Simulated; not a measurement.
# Offsets and T(E) for SnS2/ZnCl2, part 3 of 4

Wanted: offsets, T(E) and decay with thickness for SnS2/ZnCl2. The lead is SnS2 1T layers and the layer set into it ZnCl2 1T layers, on a common net of side 3.68 Å (+0.0 % and +2.2 % against typed lattice constants near PBE's). Layer spacings come from each crystal relaxed along the normal on that net, and the joins take the mean spacing. The first steps treat the bulk crystals alone.

PBE+D3(BJ) DFT, plane waves, PAW files (the session's first sound run).

So far, slowest decay in the lead, at its filling level (Å⁻¹): step 6 (transmission through the layer, stack SnS2 12 / ZnCl2 3 …) 0.127.

## Step 7: T(E) of the stack, stack SnS2 12 / ZnCl2 6, barrier thickness 11.3 Å

Level of this step: PBE DFT, plane waves, PAW files; ballistic transmission by layer matching, the first crystal as both leads.

System of this step: SnS2 (12) / ZnCl2 (6). The cell holds 18 atoms: 8 S, 4 Sn, 4 Cl and 2 Zn. Its edges and angles: a = 3.680 Å, b = 3.680 Å, c = 34.572 Å, α = 90.0°, β = 90.0°, γ = 120.0°. Regions: 0: SnS2, 12 atoms (8 S and 4 Sn); 1: ZnCl2, 6 atoms (4 Cl and 2 Zn). The structure's axis is c.

A thicker layer on the same net, with the same lead.

Input file input.yaml:

```yaml
crystal:
  lattice:
    - [3.68, 0.0, 0.0]
    - [-1.84, 3.1869734859, 0.0]
    - [0.0, 0.0, 34.5715212406]
  atoms:
    - { symbol: S, position: [0.3333333333, 0.6666666667, 0.0] }
    - { symbol: Sn, position: [0.0, 0.0, 0.0426509939] }
    - { symbol: S, position: [0.6666666667, 0.3333333333, 0.0853019877] }
    - { symbol: S, position: [0.3333333333, 0.6666666667, 0.1675325844] }
    - { symbol: Sn, position: [0.0, 0.0, 0.2101835783] }
    - { symbol: S, position: [0.6666666667, 0.3333333333, 0.2528345722] }
    - { symbol: S, position: [0.3333333333, 0.6666666667, 0.3350651688] }
    - { symbol: Sn, position: [0.0, 0.0, 0.3777161627] }
    - { symbol: S, position: [0.6666666667, 0.3333333333, 0.4203671566] }
    - { symbol: S, position: [0.3333333333, 0.6666666667, 0.5025977532] }
    - { symbol: Sn, position: [0.0, 0.0, 0.5452487471] }
    - { symbol: S, position: [0.6666666667, 0.3333333333, 0.587899741] }
    - { symbol: Cl, position: [0.3333333333, 0.6666666667, 0.6732268713] }
    - { symbol: Zn, position: [0.0, 0.0, 0.7114824549] }
    - { symbol: Cl, position: [0.6666666667, 0.3333333333, 0.7497380385] }
    - { symbol: Cl, position: [0.3333333333, 0.6666666667, 0.8381617024] }
    - { symbol: Zn, position: [0.0, 0.0, 0.8764172861] }
    - { symbol: Cl, position: [0.6666666667, 0.3333333333, 0.9146728697] }
kpoints:
  mp_grid: { grid: [8, 8, 1] }
scf:
  occupations: { method: fermi_dirac, width: 0.02585 }
  max_iter: 120
hamiltonian:
  xc: pbe
output:
  eigenvalues: true
  dos: { projected: true, e_range: [-5, 7], de: 0.05 }
  transmission:
    leads: [[4, 7]]
    kpoints: [[0.0, 0.0], [0.0, 0.4479]]
    e_range: [-2.1, 2.6]
    de: 0.06
  write_potential: true
  write_density: true
  volumetric_format: npy
  elf: true
checkpoint:
  write: b6.run
  compress: false
  write_wavefunctions: false
```

Command:

```sh
dft run input.yaml --threads 4 --pin off --max-ram 10240MiB --backend cpu --events-out ev --progress --plain --runs-dir out
```

Numbers of over 12 decimals in the logs are rounded to 6 here.

Log:

```text
[...]
Crystal: 18 atoms, lattice volume = 405.457 Å³
Basis set: ecut = 420 eV, 7927 PW (Γ)
Bands: 96, of which v1, the nominal top of the filled ones, is band 78 counted from 1 (77 counted from 0)
Symmetry: 12 space group operations
[...]
k-points: 10 of 64
[...]
SCF iter   1: F=—  HF=-42280.136302 eV  |F-HF|=—  |Δ(HF+E_count)|=         —  Δρ=1.19e-3  dr2=1.38e-2  ethr=1.77e-3  ⟨swp⟩=6.8  Hψ=4065  notcnv=0  defer=24
[...]
SCF iter   9: F=-42280.132945 eV  HF=-42280.132945 eV  |F-HF|=4.41e-8  |Δ(HF+E_count)|=   1.96e-8  Δρ=2.91e-6  dr2=3.62e-8  ethr=6.41e-11  ⟨swp⟩=10.4  Hψ=3799  notcnv=0
SCF 1 converged in 9 iterations: F = -42280.132945 eV  dr2 = 3.62e-8
[...]
transmission: 12 of 94 steps passed
transmission: 20 of 94 steps passed
[...]
transmission: 94 of 94 steps passed
SCF converged after 9 iterations
Free energy (F): -42280.132945 eV
[...]
Internal energy: -42280.132945 eV  (E = F + TS)
E sigma→0 (E₀):  -42280.132945 eV
Fermi energy:    6.399420 eV
[...]
--- Band table (eV; the first three rows and the last of 10) ---
  k-point 0: bands = [... 74 lower, 5.3901, 5.4243, 5.4243, 5.6214, 7.5560, 7.8974, 8.1999, 8.5601, ... 14 higher]
  k-point 1: bands = [... 74 lower, 5.4263, 5.4948, 5.5427, 5.6786, 8.2691, 8.3499, 8.4613, 8.5593, ... 14 higher]
  k-point 2: bands = [... 74 lower, 5.3490, 5.4505, 5.5245, 5.5646, 7.7804, 7.9547, 8.1583, 8.3170, ... 14 higher]
  k-point 9: bands = [... 74 lower, 5.0034, 5.1272, 5.2749, 5.3828, 7.7291, 7.9512, 8.2191, 8.4379, ... 14 higher]
--- Transmission ---
  basis      : 109 plane waves across, 47 finite elements along
  points     : 2, as listed
[...]
channels       : 0.000000e0 a spin
[...]
slowest decay  : 0.1271 /Å at (0.0000, 0.0000)
  junction   : crystal 0 to crystal 0, 10.16 to 38.94 Å
    transmission   : 0.000000e0 a spin
[...]
```

Run time: 14 s. Hardware: 4 threads of Intel Xeon Platinum 8259CL at 2.50GHz (Skylake/Cascade Lake), shared host; peak memory 1.4 GiB.

Numbers from this step:

| Quantity | Value |
| --- | --- |
| free energy | -42280.1329 eV |
| Fermi energy | 6.399 eV |
| potential step in the lower lead | 40.5 meV |

One spin. The transmission, mean over the listed wavevectors by energy, zero at the Fermi level:

```csv
energy (eV),"transmission, mean over the listed wavevectors"
-1.980,0.0351
-1.800,0.0211
-1.620,0.0136
-1.380,0.00871
-1.200,0.00513
-1.020,0.00330
-0.780,0.00143
-0.600,1.5e-4
-0.420,0
-0.180,0
0.000,0
0.180,0
0.420,0
0.600,0
0.780,3.4e-4
1.020,1.1e-5
1.200,0.00844
1.380,0.0150
1.620,0.0263
1.800,0.0426
1.980,0.0792
2.220,0.271
2.280,0.374
2.400,0
```

Projected DOS an atom over height of the atomic layer and energy from the Fermi level. Layers: Sn S S Sn S S Sn S S Sn S Cl Zn Cl Cl Zn Cl S; projections on atoms miss part of the total, and the computed bands can run out at the top of the range; a column is the mean of 2 neighbouring layers, the last of those left over.

Values in states/eV, 22 rows by 9 columns, each cell a mean:
```
0.75 0.69 0.29 0.69 0.75 0.16 0.01 0.01 0.16
0.72 0.76 0.32 0.76 0.72 0.16 0.00 0.00 0.16
0.26 0.30 0.12 0.30 0.26 0.05 0.00 0.00 0.05
0.07 0.07 0.02 0.07 0.07 0.04 0.11 0.11 0.04
0.03 0.01 0.00 0.01 0.03 0.28 1.28 1.28 0.28
0.01 0.00 0.00 0.00 0.01 0.05 0.21 0.21 0.05
0.44 0.48 0.40 0.48 0.44 0.19 0.01 0.01 0.19
0.66 0.61 0.53 0.61 0.66 0.29 0.01 0.01 0.29
0.32 0.34 0.30 0.34 0.32 0.14 0.00 0.00 0.14
0.03 0.03 0.03 0.03 0.03 0.01 0.00 0.00 0.01
0.00 0.00 0.00 0.00 0.00 0.00 0.00 0.00 0.00
0.00 0.00 0.00 0.00 0.00 0.00 0.00 0.00 0.00
0.18 0.28 0.56 0.28 0.18 0.14 0.00 0.00 0.14
1.22 1.02 1.86 1.02 1.22 1.17 0.02 0.02 1.17
0.79 0.82 1.61 0.82 0.79 0.99 0.05 0.05 0.99
0.38 0.50 0.77 0.50 0.38 1.00 0.86 0.86 1.00
0.54 0.52 0.75 0.52 0.54 1.55 1.40 1.40 1.55
0.76 0.74 0.99 0.74 0.76 1.07 0.64 0.64 1.07
0.71 0.70 0.89 0.70 0.71 1.21 0.80 0.80 1.21
0.50 0.53 0.64 0.53 0.50 1.06 0.81 0.81 1.06
0.39 0.38 0.42 0.38 0.39 0.65 0.49 0.49 0.65
0.59 0.58 0.61 0.58 0.59 0.82 0.59 0.59 0.82
```
Columns: height of the atomic layer (Å) from 2.21 to 33.1 (not evenly spaced); rows upwards: energy from the Fermi level (eV) from -4.97 to 4.92.

Electrostatic potential energy in the ca plane at fractional y = 0.000, with atoms of Sn and Zn within 0.2 Å of it. With pseudopotentials it is smooth inside the atoms' cores, unlike the true potential.

Values in eV, 6 rows by 16 columns, each cell a mean:
```
  5  -3  10  12  10  -9 -23   6  11  11   8 -20 -13  10  12  11
 -5   4  10  12  10   5   1   8  11  11   9   2   4  10  12  10
  7   6   8  11   8   8   9   7  11  11   7   9   8   8  11   8
  6   6   8  11   9   8   8   8  11  11   8   8   8   8  11   9
 -8   1  10  12  10   1  -7   8  11  11   9  -5  -1  10  12  10
 10  -3  10  12  10 -12 -25   5  11  11   7 -23 -16   9  12  10
```
Columns run along c (16.0 Å, from fractional 0.54 to 1.00 of the cell; values clipped at the 3rd and 97th percentile), rows up along a (3.7 Å). Atoms in or near the plane, at fractional coordinates: Sn at (0.55, 0.00), Zn at (0.71, 0.00), Zn at (0.88, 0.00).

Valence density in the ca plane at fractional y = 0.000, with atoms of Sn and Zn within 0.2 Å of it. It is the smooth field of the valence electrons, not physical close to the nuclei.

Values in e/Å³, 6 rows by 16 columns, each cell a mean:
```
 6  1  0  0  0  2  7  0  0  0  0  6  3  0  0  0
 1  0  0  0  0  0  0  0  0  0  0  0  0  0  0  0
 0  0  0  0  0  0  0  0  0  0  0  0  0  0  0  0
 0  0  0  0  0  0  0  0  0  0  0  0  0  0  0  0
 1  0  0  0  0  0  1  0  0  0  0  1  0  0  0  0
 9  1  0  0  0  3 13  0  0  0  0 11  5  0  0  0
```
Columns run along c (16.0 Å, from fractional 0.54 to 1.00 of the cell), rows up along a (3.7 Å). Atoms in or near the plane, at fractional coordinates: Sn at (0.55, 0.00), Zn at (0.71, 0.00), Zn at (0.88, 0.00).

ELF in the ca plane at fractional y = 0.000, with atoms of Sn and Zn within 0.2 Å of it. It is the smooth field of the valence electrons, not physical close to the nuclei.

Ten even steps from '0' (0.00) to '9' (0.76), each cell a mean:
```
32100000012320013210000000111000110000000011
33321000123332233332100011211111121100001111
46653002466533334665300135532112355410024553
68986103799753247898610268973113799730048986
79997104899852137999720379985114899840059998
79996104899852247999720279984114899830058997
57874102678643236787510157752112577520036774
34431001245433333443200023321111233200012332
33210000012321023221000000111001110000000111
32100000012310003210000000110000110000000011
```
Columns run along c (16.0 Å, from fractional 0.40 to 0.86 of the cell), rows up along a (3.7 Å). Atoms in or near the plane, at fractional coordinates: Sn at (0.55, 0.00), Zn at (0.71, 0.00).

At the listed wavevectors the lead's channels close after -0.60 eV and open again at +0.66 eV (grid energies). At +0.86 eV, 0.2 eV over the upper of these grid energies, the mean transmission is 2.8e-4, and at -0.80 eV it is 0.0016. In the worse lead the potential repeats within 40 meV, which the program flags as too much for a lead, so the lead is short or a field runs through it.

## Step 8: Aligning the bands

This step: Band offsets by the line-up of averaged potentials, PBE DFT, plane waves, PAW files.

The middles of both crystals in the thickest stack are taken as bulk-like. The averaged potential there ties each bulk run's band edges to one scale.

Input file align.yaml:

```yaml
offset:
  left: { bulk: { run: SnS2.run }, window: [6.31, 14.068], period: 5.7919 }
  right: { bulk: { run: ZnCl2.run }, window: [24.646, 30.349], period: 5.702 }
  interface: { run: b6.run, axis: 3 }
```

Command:

```sh
dft align-bands align.yaml -- --threads 4 --pin off
```

Log:

```text
valence offset -1.478 eV, conduction offset +1.188 eV (right less left)
  left: levels by pbe on the potential of pbe; from 6.31 to 14.07 Å its average varies by 0.0007 eV and climbs by +0.0000; the bulk's density to 0.00 %
  right: levels by pbe on the potential of pbe; from 24.65 to 30.35 Å its average varies by 0.0107 eV and climbs by -0.0031; the bulk's density to 0.00 %
  line-up +0.1728 eV
```

It took 0.1 s on 4 threads.

This step gave:

| Item | Value |
| --- | --- |
| valence-band offset | -1.478 eV |
| conduction-band offset | 1.188 eV |
| line-up of the mean potentials | 0.1728 eV |
| climb of the potential across the left window | 1.50e-5 eV |
| climb of the potential across the right window | -0.003101 eV |

The valence offset is -1.48 eV. Inside the windows the averaged potential varies by 0.011 eV at most, within the program's limit of 0.03 eV. By hand: the valence edge lies +1.356 eV from the mean potential in the first crystal and -0.295 eV in the second, and the means differ by +0.173 eV across the join, so the offset is (-0.295) − (+1.356) + (+0.173) = -1.478 eV.

## Step 9: The alignment as a diagram

This step: Band alignment, PBE DFT, plane waves, PAW files.

No new run: the edges on one scale.

The band alignment (eV, zero at the valence edge of the left side):

|  | conduction bottom | valence top |
| --- | --- | --- |
| SnS2 (PBE) | 1.19 | 0.00 |
| ZnCl2 (PBE) | 2.38 | -1.48 |

## Step 10: Relaxing the interfaces

This step: PBE+D3(BJ) DFT, plane waves, PAW files.

The stack is relaxed at a fixed cell, since the spacings at the joins were only estimated. The total length stays as laid. The atoms in the middle of the lead are held.

Edit input.yaml of step 7 so:

```diff
@@ -27,3 +27,3 @@
 scf:
-  occupations: { method: fermi_dirac, width: 0.02585 }
+  occupations: { method: fixed }
   max_iter: 120
@@ -31,17 +31,8 @@
   xc: pbe
+  dispersion: d3bj
+relax:
+  f_tol: 0.03
+  max_steps: 40
+  constraints: [{ sites: [3, 4, 5, 6, 7, 8] }]
 output:
-  eigenvalues: true
-  dos: { projected: true, e_range: [-5, 7], de: 0.05 }
-  transmission:
-    leads: [[4, 7]]
-    kpoints: [[0.0, 0.0], [0.0, 0.4479]]
-    e_range: [-2.1, 2.6]
-    de: 0.06
-  write_potential: true
-  write_density: true
-  volumetric_format: npy
-  elf: true
-checkpoint:
-  write: b6.run
-  compress: false
-  write_wavefunctions: false
+  forces: true
```

Command:

```sh
dft run input.yaml --threads 4 --pin off --max-ram 10240MiB --backend cpu --events-out ev --progress --plain --runs-dir out
```

Log:

```text
[...]
Crystal: 18 atoms, lattice volume = 405.457 Å³
Basis set: ecut = 420 eV, 7927 PW (Γ), exchange–correlation on 50×50×480 points (8 copies of the dense FFT grid, shifted against one another)
Bands: 96, of which v1, the nominal top of the filled ones, is band 78 counted from 1 (77 counted from 0)
Symmetry: 12 space group operations
[...]
k-points: 10 of 64
[...]
SCF iter   1: F=—  HF=-42285.390833 eV  |F-HF|=—  |Δ(HF+E_count)|=         —  Δρ=1.17e-3  dr2=1.35e-2  ethr=1.77e-3  ⟨swp⟩=5.0  Hψ=3134  notcnv=0  defer=149
[...]
SCF iter   6: F=-42285.389011 eV  HF=-42285.389021 eV  |F-HF|=1.03e-5  |Δ(HF+E_count)|=   2.35e-6  Δρ=2.64e-5  dr2=1.12e-5  ethr=1.11e-8  ⟨swp⟩=2.9  Hψ=3135  notcnv=0
SCF 1 converged in 6 iterations: F = -42285.389011 eV  dr2 = 1.12e-5
[...]
relax step   1: F+E_penalty+E_count = -42285.38901112 eV  Δ(F+E_penalty+E_count) = +0.000e0 eV  max|allowed force component| = 3.544e-2 eV/Å  Δτ_max = 0.0000 Å  (6 SCF iters, dr2 threshold 2.25e-5 eV, accepted)
[...]
SCF iter   9: F=-42285.379198 eV  HF=-42285.379198 eV  |F-HF|=3.06e-8  |Δ(HF+E_count)|=   3.80e-7  Δρ=3.93e-6  dr2=6.19e-8  ethr=6.41e-11  ⟨swp⟩=4.6  Hψ=3375  notcnv=0
SCF 2 converged in 9 iterations: F = -42285.379198 eV  dr2 = 6.19e-8
relax step   2: F+E_penalty+E_count = -42285.37919814 eV  Δ(F+E_penalty+E_count) = +9.813e-3 eV  max|allowed force component| = 6.378e-2 eV/Å  Δτ_max = 0.0927 Å  (9 SCF iters, rejected (line search))
SCF iter   1: F=—  HF=-42285.431344 eV  |F-HF|=—  |Δ(HF+E_count)|=         —  Δρ=6.76e-3  dr2=1.55e-1  ethr=1.08e-3  ⟨swp⟩=4.8  Hψ=1992  notcnv=0  defer=153
[...]
SCF iter   9: F=-42285.390144 eV  HF=-42285.390144 eV  |F-HF|=1.03e-7  |Δ(HF+E_count)|=   2.74e-7  Δρ=5.01e-6  dr2=9.45e-8  ethr=6.41e-11  ⟨swp⟩=4.8  Hψ=3183  notcnv=0
SCF 3 converged in 9 iterations: F = -42285.390144 eV  dr2 = 9.45e-8
relax step   3: F+E_penalty+E_count = -42285.39014389 eV  Δ(F+E_penalty+E_count) = -1.133e-3 eV  max|allowed force component| = 1.172e-2 eV/Å  Δτ_max = 0.0362 Å  (9 SCF iters, accepted)
SCF converged after 9 iterations
Free energy (F): -42285.390144 eV
[...]
Internal energy: -42285.390144 eV  (E = F + TS)
E sigma→0 (E₀):  -42285.390144 eV
Fermi energy:    5.694391 eV
[...]
--- Forces (eV/Å), atoms counted from 1 ---
  atom   1  S      0.00000000     0.00000000    -0.00537431
  atom   2  Sn     0.00000000     0.00000000     0.00056989
  atom   3  S      0.00000000    -0.00000000    -0.00117788
  atom   4  S      0.00000000     0.00000000     0.00998988
  atom   5  Sn     0.00000000    -0.00000000     0.00219449
  atom   6  S      0.00000000    -0.00000000    -0.00103133
  atom   7  S     -0.00000000     0.00000000     0.00103133
  atom   8  Sn    -0.00000000     0.00000000    -0.00219449
  atom   9  S     -0.00000000    -0.00000000    -0.00998988
  atom  10  S     -0.00000000     0.00000000     0.00117788
  atom  11  Sn    -0.00000000     0.00000000    -0.00056989
  atom  12  S     -0.00000000    -0.00000000     0.00537431
  atom  13  Cl     0.00000000     0.00000000    -0.00696020
  atom  14  Zn    -0.00000000     0.00000000    -0.00225279
  atom  15  Cl    -0.00000000    -0.00000000     0.01171838
  atom  16  Cl     0.00000000     0.00000000    -0.01171838
  atom  17  Zn     0.00000000    -0.00000000     0.00225279
  atom  18  Cl    -0.00000000    -0.00000000     0.00696020
  max |Σ_I F_I| component: 3.67e-17 eV/Å
--- Relaxed structure (3 steps of the walk, 2 accepted, 0 SCFs on fresh bases) ---
  F+E_penalty+E_count = -42285.39014389 eV   max|allowed force component| = 1.172e-2 eV/Å
  atoms:
    - { symbol: S, position: [0.333333, 0.666667, 0.00104815] }
    - { symbol: Sn, position: [1.0548948020136991e-18, 0, 0.043662] }
    - { symbol: S, position: [0.666667, 0.333333, 0.086297] }
    - { symbol: S, position: [0.333333, 0.666667, 0.167533] }
    - { symbol: Sn, position: [0.0, 0.0, 0.210184] }
    - { symbol: S, position: [0.666667, 0.333333, 0.252835] }
    - { symbol: S, position: [0.333333, 0.666667, 0.335065] }
    - { symbol: Sn, position: [0.0, 0.0, 0.377716] }
    - { symbol: S, position: [0.666667, 0.333333, 0.420367] }
    - { symbol: S, position: [0.333333, 0.666667, 0.501603] }
    - { symbol: Sn, position: [-1.0548948020136976e-18, 0, 0.544237] }
    - { symbol: S, position: [0.666667, 0.333333, 0.586852] }
    - { symbol: Cl, position: [0.333333, 0.666667, 0.673664] }
    - { symbol: Zn, position: [3.4797343115830497e-19, 0, 0.711816] }
    - { symbol: Cl, position: [0.666667, 0.333333, 0.750001] }
    - { symbol: Cl, position: [0.333333, 0.666667, 0.837899] }
    - { symbol: Zn, position: [-3.4797343115830613e-19, 0, 0.876084] }
    - { symbol: Cl, position: [0.666667, 0.333333, 0.914236] }
```

The job ended after 15 s (4 threads; peak memory 1.4 GiB).

Step by step:

| step | energy less that of the first step (eV) | largest force component (eV/Å) |
| --- | --- | --- |
| 1 | 0.0000 | 0.0354 |
| 2 | 0.0098 | 0.0638 |
| 3 | -0.0011 | 0.0117 |

Relaxation step 2 was tried and not accepted.

Forces are held to the 12 operations that the run works with; a distortion that breaks them can't arise in this run.

The atoms that moved most (Å):

```
atom     dx     dy      dz  length
 S12  0.000  0.000  -0.036   0.036
  S1  0.000  0.000   0.036   0.036
Sn11  0.000  0.000  -0.035   0.035
 Sn2  0.000  0.000   0.035   0.035
  S3  0.000  0.000   0.034   0.034
 S10  0.000  0.000  -0.034   0.034
Cl18  0.000  0.000  -0.015   0.015
Cl13  0.000  0.000   0.015   0.015
```

This step gave:

| Quantity | Value |
| --- | --- |
| free energy | -42285.3901 eV |
| Fermi energy | 5.694 eV |

The largest force component on a free atom ends at 0.012 eV/Å.

(Continued in part 4 of 4.)

[Logs are printed without paths, hosts, clocks, repeated set-up lines and the standing remarks that a program may print on its own settings, such as how far it seeks lower states.]

[Hosts, paths, dates, database ids (printed as entryN), source tags and the programs' standing remarks are cut or masked in the printed files.]
